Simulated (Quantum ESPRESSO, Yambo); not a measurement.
An input for Yambo 5.3.0 (MgSe (honeycomb monolayer)):

```
HF_and_locXC
gw0
dyson
cohsex
em1s
rim_cut
rim_w
RandQpts= 3000000
RandGvec= 100 RL
CUTGeo= "slab z"
RandGvecW= 9 RL
EXXRLvcs= 78 Ry
VXCRLvcs= 312 Ry
Chimod= "HARTREE"
% BndsRnXs
 1 | 130 |
%
NGsBlkXs= 5.5 Ry
% LongDrXs
 1 | 1 | 0 |
%
% GbndRnge
 1 | 130 |
%
DysSolver= "n"
ExtendOut
% QPkrange
 7 | 7 | 23 | 30 |
 1 | 1 | 23 | 30 |
%
```

```sh
OMP_NUM_THREADS=1 mpirun -n 4 yambo -F gw6.in -J gw6 -C gw6 > gw6.log
```

The stored states that it reads are on a 6×6×1 mesh. The cell holds 2 atoms: 1 Mg and 1 Se. Cell: a = 4.314 Å, b = 4.314 Å, c = 14.000 Å, α = 90.0°, β = 90.0°, γ = 120.0°. Vacuum lies along c.

Estimate wall time and host memory on 4 MPI ranks of Arm Neoverse V2, shared host.

It took 4 min; on shared hardware allow 2 min to 7.9 min. Peak host memory was 6.0 GiB.

The screening grows as filled bands × empty bands × pairs of k points, times the square of the screening basis for the matrix.

[Paths, hosts, dates, memory and timing lines, banners, echoed tables and standing remarks are left out of the program output.]

[Logs are printed without paths, hosts, clocks, repeated set-up lines and the standing remarks that a program may print on its own settings, such as how far it seeks lower states.]

[Runs of the session that timed out or met a known fault of the program may be left out.]

[Hosts, paths, dates, database ids (printed as entryN), source tags and the programs' standing remarks are cut or masked in the printed files.]

[This study's Quantum ESPRESSO runs used version 7.5.]
